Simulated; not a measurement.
```xyz
5
Lattice="2.922 -2.917 -0.007 2.922 2.917 -0.007 -2.906 0.000 6.055" Properties=species:S:1:pos:R:3 pbc="T T T" subject="CaTi2Ga2, from a guessed structure to a relaxed one" method="DFT, PBE, plane-wave PAW, files of the set soft_1, scalar-relativistic, no spin, cell and ions relaxed at zero pressure; PAW set soft_1 (and 1 further level or step)" program="unnamed code" settings_of_one_run="cutoff 420 eV, 7×7×5 k-mesh, Fermi-Dirac occupations, smearing width 0.05 eV, PAW set soft 1" cost="2 runs, 58 s in all on 4 threads of Arm Neoverse V1, shared host (the runs of this entry)" notes="Bands cross the Fermi level, so it is a metal or semimetal at this level. The runs have no spin, and magnetism wasn’t tested." space_group_relaxed="Fmmm" conventional_cell="a = 5.834, b = 5.845, c = 12.095 Å; α = 90.0°, β = 90.0°, γ = 90.0°" volume_per_atom="20.62 Å³ (guess 18.65)"
Ga    2.926    0.000    1.285
Ga    0.012    0.000    4.755
Ti    1.469    1.459    3.020
Ti    1.469   -1.459    3.020
Ca    0.000    0.000    0.000
```

[Logs are printed without paths, hosts, clocks, repeated set-up lines and the standing remarks that a program may print on its own settings, such as how far it seeks lower states.]

[Hosts, paths, dates, database ids (printed as entryN), source tags and the programs' standing remarks are cut or masked in the printed files.]
